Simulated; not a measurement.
# A ladder of settings on the unslipped end of a generalised stacking fault on (111) of Pb (72 atoms), part 2 of 3

One fixed geometry of the unslipped end of a generalised stacking fault on (111) of Pb (72 atoms) is solved on a ladder of settings. A setting counts as converged where the r.m.s. difference of forces stays under 1 % of the r.m.s. force.

Kohn-Sham DFT, PBE, PAW (set soft_2), plane waves.

The cell: 72 Pb. The host structure and its lattice constant were typed by rule, without a check against the phase diagram. No spin–orbit coupling is included.

So far. Step 3 (Support functions low): Forces differ from the reference by 0.65 meV/Å r.m.s., 1.4 % of their size, over a tolerance of 1 %; the energy by -1.0 meV/atom and the pressure by +0.027 GPa. Step 4 (Cutoff 200 eV): Forces differ from the reference by 29 meV/Å r.m.s., 63 % of their size, far over a tolerance of 1 %; the energy by +5308 meV/atom and the pressure by +0.15 GPa. The setting is coarser than the default on purpose.

**5. Functional r2SCAN (500 eV)**

The meta-GGA r2SCAN uses the kinetic energy density as well as the density and its gradient. Besides, the cutoff goes from 420 to 500 eV.

This step: Kohn-Sham DFT, r2SCAN, PAW (set soft_2), plane waves.

Input file input.yaml:

```yaml
crystal:
  lattice:
    - [10.50054, 0.0, 0.0]
    - [0.0, 12.12497, 0.0]
    - [0.0, 0.0, 17.2473]
  atoms:
    [... the 72 atom lines of step 2 ...]
kpoints:
  mp_grid: { grid: [2, 2, 1] }
hamiltonian:
  xc: r2scan
scf:
  occupations: { method: cold, width: 0.15 }
output:
  forces: true
  stress: true
  populations: true
  dos:
    method: { smearing: { sigma: 0.15 } }
    de: 0.1
    projected: { site_lists: { Pb: [Pb] } }
  eigenvalues: true
```

The run is started by

```sh
$ dft run input.yaml --threads 8 --pin off --max-ram 15872MiB --backend cpu --events-out ev --progress --plain --runs-dir out
```

Numbers of over 12 decimals in the logs are rounded to 6 here.

The program printed:

```text
[...]
Crystal: 72 atoms, lattice volume = 2195.904 Å³
Basis set: ecut = 500 eV, 55693 PW (Γ), exchange–correlation on 320×360×512 points (64 copies of the dense FFT grid, shifted against one another)
Bands: 605, of which v1, the nominal top of the filled ones, is band 504 counted from 1 (503 counted from 0)
Symmetry: 1 space group operations
[...]
k-points: 4
[...]
SCF iter   1: F=—  HF=-858300.767939 eV  |F-HF|=—  |Δ(HF+E_count)|=         —  Δρ=6.49e-3  dr2=7.32e-1  dr2_τ=4.76e-2  ethr=1.77e-3  ⟨swp⟩=7.5  Hψ=10193  notcnv=0
[...]
SCF iter   7: F=—  HF=-858300.813750 eV  |F-HF|=—  |Δ(HF+E_count)|=   7.62e-4  S|Δr|=    0.00e0  Δρ=9.24e-6  dr2=2.23e-6  dr2_τ=3.37e-8  ethr=1.34e-9  ⟨swp⟩=2.2  Hψ=4286  notcnv=0
SCF iter   8: F=-858300.813753 eV  HF=-858300.813753 eV  |F-HF|=7.81e-8  |Δ(HF+E_count)|=   2.50e-6  S|Δr|=    0.00e0  Δρ=1.47e-6  dr2=4.96e-8  dr2_τ=1.43e-9  ethr=9.92e-12  ⟨swp⟩=10.0  Hψ=14332  notcnv=0
SCF 1 converged in 8 iterations: F = -858300.813753 eV  dr2 = 4.96e-8
[...]
SCF converged after 8 iterations
[...]
Free energy (F): -858300.813753 eV
[...]
Internal energy: -858300.806790 eV  (E = F + TS)
E sigma→0 (E₀):  -858300.811432 eV
Entropy (-TS):   -0.006963 eV (-0.097 meV/atom)
Fermi energy:    10.968006 eV
[...]
Σ components = -858300.813753   (vs F -858300.813753, Δ=0.00e0)
--- Forces (eV/Å), atoms counted from 1 ---
  atom   1  Pb    -0.01285834     0.03574819     0.08439320
  atom   2  Pb    -0.00288943    -0.00316253    -0.08963033
  atom   3  Pb     0.04096973     0.00912291     0.08855740
  atom   4  Pb     0.00374021     0.00023437    -0.07323131
[...]
atom  72  Pb    -0.00917906     0.02625664     0.01179324
  max |Σ_I F_I| component: 4.75e-6 eV/Å
--- Stress (GPa, compression-positive) ---
        1.220795      -0.000392      -0.002066
       -0.000392       0.158774       0.246009
       -0.002066       0.246009       2.448665
  P = ⅓ Tr σ = 1.2761 GPa (12.761 kbar)
--- Band table (eV) ---
[...]
--- Löwdin populations: 72 sites ---
  site symbol       q [e]
     0     Pb     13.9598
     1     Pb     13.9583
     2     Pb     13.9606
[...]
71     Pb     13.9617
  spilling = 0.002806 (of n_electrons = 1008.000000)
```

The job ended after 2.3 min (8 threads of Intel Xeon Platinum 8488C (Sapphire Rapids), shared host; peak memory 12 GiB).

Forces differ from the reference by 9.7 meV/Å r.m.s., 21 % of their size; the pressure by -1.2 GPa. It took 2.3 min and 8 cycles; the reference's time can't be set against it, since the two runs asked for unlike analyses.

**6. Dispersion D3(BJ)+ATM**

Semilocal functionals miss long-range dispersion, so a term for it is added. Such a term doesn't depend on the density, so the levels stay.

This step: Kohn-Sham DFT, PBE+D3(BJ) with three-body term, PAW (set soft_2), plane waves.

input.yaml, as its differences from that of step 5:

```diff
@@ -10,3 +10,4 @@
 hamiltonian:
-  xc: r2scan
+  xc: pbe
+  dispersion: d3bjatm
 scf:
@@ -18,3 +19,3 @@
   dos:
-    method: { smearing: { sigma: 0.15 } }
+    method: { smearing: { sigma: 0.1 } }
     de: 0.1
```

The program printed:

```text
[...]
Crystal: 72 atoms, lattice volume = 2195.904 Å³
Basis set: ecut = 420 eV, 42983 PW (Γ), exchange–correlation on 144×180×240 points (8 copies of the dense FFT grid, shifted against one another)
Bands: 605, of which v1, the nominal top of the filled ones, is band 504 counted from 1 (503 counted from 0)
Symmetry: 1 space group operations
[...]
k-points: 4
[...]
SCF iter   1: F=—  HF=-857288.349521 eV  |F-HF|=—  |Δ(HF+E_count)|=         —  Δρ=1.11e-3  dr2=5.67e-2  ethr=1.77e-3  ⟨swp⟩=7.5  Hψ=10265  notcnv=0
[...]
SCF iter   7: F=—  HF=-857288.371557 eV  |F-HF|=—  |Δ(HF+E_count)|=   1.09e-8  S|Δr|=    0.00e0  Δρ=1.53e-6  dr2=1.23e-7  ethr=1.16e-10  ⟨swp⟩=3.0  Hψ=4436  notcnv=0
SCF iter   8: F=-857288.371557 eV  HF=-857288.371557 eV  |F-HF|=5.24e-9  |Δ(HF+E_count)|=  1.16e-10  S|Δr|=    0.00e0  Δρ=6.31e-7  dr2=1.06e-8  ethr=9.92e-12  ⟨swp⟩=10.5  Hψ=11591  notcnv=0
SCF 1 converged in 8 iterations: F = -857288.371557 eV  dr2 = 1.06e-8
[...]
SCF converged after 8 iterations
[...]
Free energy (F): -857288.371557 eV
[...]
Internal energy: -857288.281902 eV  (E = F + TS)
E sigma→0 (E₀):  -857288.341672 eV
Entropy (-TS):   -0.089655 eV (-1.245 meV/atom)
Fermi energy:    11.017031 eV
[...]
Σ components = -857288.371557   (vs F -857288.371557, Δ=0.00e0)
--- Forces (eV/Å), atoms counted from 1 ---
  atom   1  Pb    -0.01588845     0.04464808     0.10443418
  atom   2  Pb    -0.00412622     0.00150979    -0.11034646
  atom   3  Pb     0.05393400     0.01527205     0.11224939
  atom   4  Pb    -0.00012452    -0.00326967    -0.09663457
[...]
atom  72  Pb    -0.01008647     0.03596235     0.00082030
  max |Σ_I F_I| component: 1.83e-6 eV/Å
--- Stress (GPa, compression-positive) ---
        0.432010      -0.000429      -0.001991
       -0.000429      -0.441233       0.132113
       -0.001991       0.132113       1.504984
  P = ⅓ Tr σ = 0.4986 GPa (4.986 kbar)
--- Band table (eV) ---
[...]
--- Löwdin populations: 72 sites ---
  site symbol       q [e]
     0     Pb     13.9605
     1     Pb     13.9592
     2     Pb     13.9613
[...]
71     Pb     13.9626
  spilling = 0.002769 (of n_electrons = 1008.000000)
```

Elapsed: 82 s, on 8 threads; peak memory 12 GiB.

Forces differ from the reference by 1.1 meV/Å r.m.s., 2.3 % of their size; the pressure by -2.0 GPa.

**7. Functional revPBE**

This functional strengthens the gradient correction of exchange, which tends to weaken binding against PBE.

This step: Kohn-Sham DFT, revPBE, PAW (set soft_2), plane waves.

input.yaml, as its differences from that of step 6:

```diff
@@ -10,4 +10,3 @@
 hamiltonian:
-  xc: pbe
-  dispersion: d3bjatm
+  xc: revpbe
 scf:
@@ -19,3 +18,3 @@
   dos:
-    method: { smearing: { sigma: 0.1 } }
+    method: { smearing: { sigma: 0.15 } }
     de: 0.1
```

The program printed:

```text
[...]
Crystal: 72 atoms, lattice volume = 2195.904 Å³
Basis set: ecut = 420 eV, 42983 PW (Γ), exchange–correlation on 144×180×240 points (8 copies of the dense FFT grid, shifted against one another)
Bands: 605, of which v1, the nominal top of the filled ones, is band 504 counted from 1 (503 counted from 0)
Symmetry: 1 space group operations
[...]
k-points: 4
[...]
SCF iter   1: F=—  HF=-858041.749790 eV  |F-HF|=—  |Δ(HF+E_count)|=         —  Δρ=1.53e-3  dr2=9.14e-2  ethr=1.77e-3  ⟨swp⟩=7.8  Hψ=10311  notcnv=0
[...]
SCF iter   6: F=—  HF=-858041.754223 eV  |F-HF|=—  |Δ(HF+E_count)|=   1.63e-6  S|Δr|=    0.00e0  Δρ=3.08e-6  dr2=4.63e-7  ethr=5.27e-10  ⟨swp⟩=2.0  Hψ=2698  notcnv=0
SCF iter   7: F=-858041.754223 eV  HF=-858041.754223 eV  |F-HF|=1.78e-8  |Δ(HF+E_count)|=   1.06e-7  S|Δr|=    0.00e0  Δρ=1.08e-6  dr2=5.48e-8  ethr=9.92e-12  ⟨swp⟩=10.5  Hψ=11654  notcnv=0
SCF 1 converged in 7 iterations: F = -858041.754223 eV  dr2 = 5.48e-8
[...]
SCF converged after 7 iterations
[...]
Free energy (F): -858041.754223 eV
[...]
Internal energy: -858041.667077 eV  (E = F + TS)
E sigma→0 (E₀):  -858041.725174 eV
Entropy (-TS):   -0.087146 eV (-1.210 meV/atom)
Fermi energy:    11.111188 eV
[...]
Σ components = -858041.754223   (vs F -858041.754223, Δ=0.00e0)
--- Forces (eV/Å), atoms counted from 1 ---
  atom   1  Pb    -0.01669860     0.04661629     0.11287783
  atom   2  Pb    -0.00437424     0.00254039    -0.11883275
  atom   3  Pb     0.05733000     0.01663576     0.12114218
  atom   4  Pb    -0.00039695    -0.00374742    -0.10469834
[...]
atom  72  Pb    -0.01079191     0.03818105     0.00381400
  max |Σ_I F_I| component: 5.18e-6 eV/Å
--- Stress (GPa, compression-positive) ---
        3.541493      -0.000419      -0.002043
       -0.000419       2.662322       0.138519
       -0.002043       0.138519       4.613125
  P = ⅓ Tr σ = 3.6056 GPa (36.056 kbar)
--- Band table (eV) ---
[...]
--- Löwdin populations: 72 sites ---
  site symbol       q [e]
     0     Pb     13.9602
     1     Pb     13.9589
     2     Pb     13.9611
[...]
71     Pb     13.9623
  spilling = 0.002787 (of n_electrons = 1008.000000)
```

It took 78 s on 8 threads; peak memory 12 GiB.

Forces differ from the reference by 2.6 meV/Å r.m.s., 5.5 % of their size; the pressure by +1.2 GPa.

**8. Cutoff 350 eV**

The basis is cut, and this run measures the price in accuracy. It goes from 420 to 350 eV.

This step: Kohn-Sham DFT, PBE, PAW (set soft_2), plane waves.

input.yaml, the sections that differ from step 7:

```yaml
hamiltonian:
  xc: pbe
output:
  forces: true
  stress: true
  populations: true
  dos:
    method: { smearing: { sigma: 0.08 } }
    de: 0.1
    projected: { site_lists: { Pb: [Pb] } }
  eigenvalues: true
basis:
  ecutwfc: "350 eV"
# crystal, kpoints, scf: as in step 7
```

The program printed:

```text
[...]
Crystal: 72 atoms, lattice volume = 2195.904 Å³
Basis set: ecut = 350 eV, 32665 PW (Γ), exchange–correlation on 144×150×216 points (8 copies of the dense FFT grid, shifted against one another)
Bands: 605, of which v1, the nominal top of the filled ones, is band 504 counted from 1 (503 counted from 0)
Symmetry: 1 space group operations
[...]
k-points: 4
[...]
SCF iter   1: F=—  HF=-857260.377643 eV  |F-HF|=—  |Δ(HF+E_count)|=         —  Δρ=1.10e-3  dr2=5.64e-2  ethr=1.77e-3  ⟨swp⟩=7.2  Hψ=9896  notcnv=0
[...]
SCF iter   7: F=—  HF=-857260.401248 eV  |F-HF|=—  |Δ(HF+E_count)|=   1.24e-7  S|Δr|=    0.00e0  Δρ=1.84e-6  dr2=1.61e-7  ethr=1.35e-10  ⟨swp⟩=2.0  Hψ=2694  notcnv=0
SCF iter   8: F=-857260.401248 eV  HF=-857260.401248 eV  |F-HF|=5.59e-9  |Δ(HF+E_count)|=   9.55e-9  S|Δr|=    0.00e0  Δρ=6.49e-7  dr2=1.24e-8  ethr=9.92e-12  ⟨swp⟩=10.5  Hψ=11620  notcnv=0
SCF 1 converged in 8 iterations: F = -857260.401248 eV  dr2 = 1.24e-8
[...]
SCF converged after 8 iterations
[...]
Free energy (F): -857260.401248 eV
[...]
Internal energy: -857260.311641 eV  (E = F + TS)
E sigma→0 (E₀):  -857260.371379 eV
Entropy (-TS):   -0.089607 eV (-1.245 meV/atom)
Fermi energy:    11.017328 eV
[...]
Σ components = -857260.401248   (vs F -857260.401248, Δ=0.00e0)
--- Forces (eV/Å), atoms counted from 1 ---
  atom   1  Pb    -0.01597260     0.04469507     0.10579884
  atom   2  Pb    -0.00393827     0.00189180    -0.11187290
  atom   3  Pb     0.05418164     0.01545159     0.11371053
  atom   4  Pb    -0.00038149    -0.00300815    -0.09802601
[...]
atom  72  Pb    -0.01008066     0.03605570     0.00394057
  max |Σ_I F_I| component: 3.11e-6 eV/Å
--- Stress (GPa, compression-positive) ---
        2.386853      -0.000424      -0.002005
       -0.000424       1.512050       0.132172
       -0.002005       0.132172       3.454637
  P = ⅓ Tr σ = 2.4512 GPa (24.512 kbar)
--- Band table (eV) ---
[...]
--- Löwdin populations: 72 sites ---
  site symbol       q [e]
     0     Pb     13.9606
     1     Pb     13.9593
     2     Pb     13.9614
[...]
71     Pb     13.9627
  spilling = 0.002762 (of n_electrons = 1008.000000)
```

Run time: 63 s. Hardware: 8 threads; peak memory 9.3 GiB; 8 min of CPU time.

Forces differ from the reference by 0.036 meV/Å r.m.s., 0.076 % of their size, well within a tolerance of 1 %; the energy by +1.5 meV/atom.

**9. Support functions high**

The cell is solved in localised support functions. The level high gives here a grid of 72×72×108 points and a radius of 5.58 Å.

This step: Kohn-Sham DFT, PBE, PAW (set soft_2), localised support functions (high).

input.yaml, the sections that differ from step 8:

```yaml
scf:
  occupations: { method: cold, width: 0.15 }
  eigensolver: { kind: { support_functions: { accuracy: high } } }
  mixing: { beta: 0.4 }
  max_iter: 150
output:
  forces: true
  stress: true
# crystal, kpoints, hamiltonian: as in step 8
# basis: removed
```

The program printed:

```text
[...]
Crystal: 72 atoms, lattice volume = 2195.904 Å³
Basis set: ecut = 420 eV, 42983 PW (Γ), exchange–correlation on 180×180×270 points (8 copies of the dense FFT grid, shifted against one another)
Bands: 605, of which v1, the nominal top of the filled ones, is band 504 counted from 1 (503 counted from 0)
Symmetry: 1 space group operations
k-points: 4
[...]
Eigensolver: Support functions (high, 72×72×108 points, laid for a spacing of at most 0.171373 Å, radius 5.582341 Å, 1 species' potentials softened for the grid, 1 wholly corrected for its errors in the mean over positions, 1 with the egg-box correction, energy correction by stochastic trace)
[...]
SCF iter   1: F=—  HF=-857118.732036 eV  |F-HF|=—  |Δ(HF+E_count)|=         —  Δρ=1.03e-2  dr2=2.02e0  ethr=1.00e-1
[...]
SCF iter  36: F=—  HF=-857260.554493 eV  |F-HF|=—  |Δ(HF+E_count)|=   4.80e-4  S|Δr|=    0.00e0  Δρ=9.56e-7  dr2=2.17e-8  ethr=1.00e-12  κ⁻¹=7.1e-6(r=7)
SCF iter  37: F=-857260.554709 eV  HF=-857260.554709 eV  |F-HF|=4.66e-10  |Δ(HF+E_count)|=   2.16e-4  S|Δr|=    0.00e0  Δρ=3.91e-7  dr2=3.03e-9  ethr=1.00e-12
SCF 1 converged in 37 iterations: F = -857260.570241 eV  dr2 = 3.03e-9
[...]
SCF converged after 37 iterations
[...]
Free energy (F): -857260.570241 eV
[...]
Internal energy: -857260.481877 eV  (E = F + TS)
E sigma→0 (E₀):  -857260.540787 eV
Entropy (-TS):   -0.088364 eV (-1.227 meV/atom)
Fermi energy:    11.017288 eV
[...]
Σ components = -857260.570241   (vs F -857260.570241, Δ=0.00e0)
--- Forces (eV/Å), atoms counted from 1 ---
  atom   1  Pb    -0.01598276     0.04456364     0.10578219
  atom   2  Pb    -0.00396831     0.00193622    -0.11172649
  atom   3  Pb     0.05409634     0.01542874     0.11360713
  atom   4  Pb    -0.00042157    -0.00294798    -0.09799619
[...]
atom  72  Pb    -0.00996073     0.03600693     0.00380668
  max |Σ_I F_I| component: 2.11e-3 eV/Å
--- Stress (GPa, compression-positive) ---
        2.392343       0.000149      -0.001601
        0.000149       1.520139       0.131396
       -0.001601       0.131396       3.465647
  P = ⅓ Tr σ = 2.4594 GPa (24.594 kbar)
--- Band table (eV) ---
[...]
```

The job ended after 12 min (8 threads; peak memory 10 GiB; 1.6 h of CPU time).

The program notes that the correction for the support functions is uncertain and the support functions were not fully converged.

Keys that differ from the reference: support_functions.accuracy = "high", scf.max_iter = 150 and scf.mixing.beta = 0.4.

Forces differ from the reference by 0.078 meV/Å r.m.s., 0.17 % of their size, well within a tolerance of 1 %; the energy by -0.86 meV/atom. It took 12 min and 37 cycles; the reference's time can't be set against it, since the two runs asked for unlike analyses.

**10. Γ point alone**

Γ alone is the cheapest sampling; it is sound only if the cell is large enough.

This step: Kohn-Sham DFT, PBE, PAW (set soft_2), plane waves.

input.yaml, the sections that differ from step 9:

```yaml
kpoints:
  mp_grid: { grid: [1, 1, 1] }
scf:
  occupations: { method: cold, width: 0.15 }
output:
  forces: true
  stress: true
  populations: intrinsic
  dos:
    method: { smearing: { sigma: 0.15 } }
    de: 0.1
    projected: { site_lists: { Pb: [Pb] } }
  eigenvalues: true
# crystal, hamiltonian: as in step 9
```

The program printed:

```text
[...]
Crystal: 72 atoms, lattice volume = 2195.904 Å³
Basis set: ecut = 420 eV, 42983 PW (Γ), exchange–correlation on 144×180×240 points (8 copies of the dense FFT grid, shifted against one another)
Bands: 605, of which v1, the nominal top of the filled ones, is band 504 counted from 1 (503 counted from 0)
Symmetry: 1 space group operations
[...]
k-points: 1
[...]
SCF iter   1: F=—  HF=-857261.608582 eV  |F-HF|=—  |Δ(HF+E_count)|=         —  Δρ=1.54e-3  dr2=5.57e-2  ethr=1.77e-3  ⟨swp⟩=8.0  Hψ=2518  notcnv=0
[...]
SCF iter   8: F=-857261.634108 eV  HF=-857261.634108 eV  |F-HF|=2.17e-8  |Δ(HF+E_count)|=   4.82e-8  S|Δr|=    0.00e0  Δρ=1.10e-6  dr2=3.61e-8  ethr=9.92e-12  ⟨swp⟩=8.0  Hψ=3256  notcnv=0
SCF 1 converged in 8 iterations: F = -857261.634108 eV  dr2 = 3.61e-8
[...]
SCF converged after 8 iterations
[...]
Free energy (F): -857261.634108 eV
[...]
Internal energy: -857261.189853 eV  (E = F + TS)
E sigma→0 (E₀):  -857261.486023 eV
Entropy (-TS):   -0.444255 eV (-6.170 meV/atom)
Fermi energy:    10.904228 eV
[...]
--- Forces (eV/Å), atoms counted from 1 ---
  atom   1  Pb    -0.03056572     0.03472610     0.17066024
  atom   2  Pb    -0.00810639    -0.01108894    -0.17113090
  atom   3  Pb     0.06365926     0.05121397     0.17823408
  atom   4  Pb    -0.01624278    -0.02116899    -0.15326209
  atom   5  Pb    -0.05310870     0.03556163     0.16082346
  atom   6  Pb    -0.01891710    -0.02081491    -0.15293673
  atom   7  Pb     0.00332011    -0.00084107    -0.00265627
  atom   8  Pb     0.01282431    -0.02587432     0.13274799
  atom   9  Pb     0.01451206    -0.02215021    -0.15550545
  atom  10  Pb     0.06489874    -0.02154264     0.02190009
  atom  11  Pb    -0.01099345    -0.00448531    -0.07066281
  atom  12  Pb    -0.01662805     0.02865737     0.05008538
  atom  13  Pb    -0.04474968     0.05963575     0.15370107
  atom  14  Pb     0.01583331    -0.02466656    -0.14559502
[...]
atom  71  Pb    -0.03252685    -0.01879634    -0.03656055
  atom  72  Pb    -0.00054554     0.02779706    -0.00505317
  max |Σ_I F_I| component: 6.84e-7 eV/Å
--- Stress (GPa, compression-positive) ---
        7.183936       0.000437      -0.000983
        0.000437      -4.091896       0.837344
       -0.000983       0.837344       4.526169
  P = ⅓ Tr σ = 2.5394 GPa (25.394 kbar)
--- Band table (eV) ---
[...]
--- intrinsic populations: 72 sites ---
  site symbol       q [e]
     0     Pb     13.9979
     1     Pb     13.9989
     2     Pb     13.9998
[...]
71     Pb     14.0005
  spilling = 0.000000 (of n_electrons = 1008.000000)
```

The job ended after 16 s (8 threads; peak memory 3.4 GiB).

Forces differ from the reference by 25 meV/Å r.m.s., 53 % of their size, far over a tolerance of 1 %; the energy by -16 meV/atom and the pressure by +0.085 GPa. The setting is coarser than the default on purpose.

**11. Cost against change**

Differences are against the plane-wave reference (Kohn-Sham DFT, PBE, PAW (set soft_2), plane waves), whose r.m.s. force component is 0.0469 eV/Å. Energies are set beside the reference only for runs with its functional, potentials and electron count. The program adds a Pulay correction for the finite basis to its stress, so pressure follows the cutoff otherwise than in a code without one. Times are for 8 threads of Intel Xeon Platinum 8488C (Sapphire Rapids), shared host. The reference's time includes the DOS, ELF and grids, which some other runs skip.

| run | Δ force, r.m.s. (meV/Å) | share of r.m.s. force (%) | Δ energy (meV/atom) | Δ pressure (GPa) | cycles | time | host memory (GiB) |
| --- | --- | --- | --- | --- | --- | --- | --- |
| reference | - | - | - | - | 8 | 87 s | 12 |
| support functions low | 0.648 | 1.38 | -1.01 | 0.0274 | 14 | 76 s | 3.7 |
| cutoff 200 eV | 29.5 | 62.8 | 5308 | 0.153 | 8 | 33 s | 7.9 |
| functional r2SCAN (500 eV) | 9.73 | 20.7 | - | -1.18 | 8 | 2.3 min | 12 |
| dispersion D3(BJ)+ATM | 1.10 | 2.34 | - | -1.96 | 8 | 82 s | 12 |
| functional revPBE | 2.59 | 5.51 | - | 1.15 | 7 | 78 s | 12 |
| cutoff 350 eV | 0.036 | 0.076 | 1.48 | -0.0034 | 8 | 63 s | 9.3 |
| support functions high ¶ | 0.078 | 0.167 | -0.864 | 0.0048 | 37 | 12 min | 10 |
| Γ point alone | 25.0 | 53.2 | -15.6 | 0.0848 | 8 | 16 s | 3.4 |

¶ The program warns that the support functions of this run were not fully converged.

[end of part 2 of 3]

[Logs are printed without paths, hosts, clocks, repeated set-up lines and the standing remarks that a program may print on its own settings, such as how far it seeks lower states.]

[Hosts, paths, dates, database ids (printed as entryN), source tags and the programs' standing remarks are cut or masked in the printed files.]
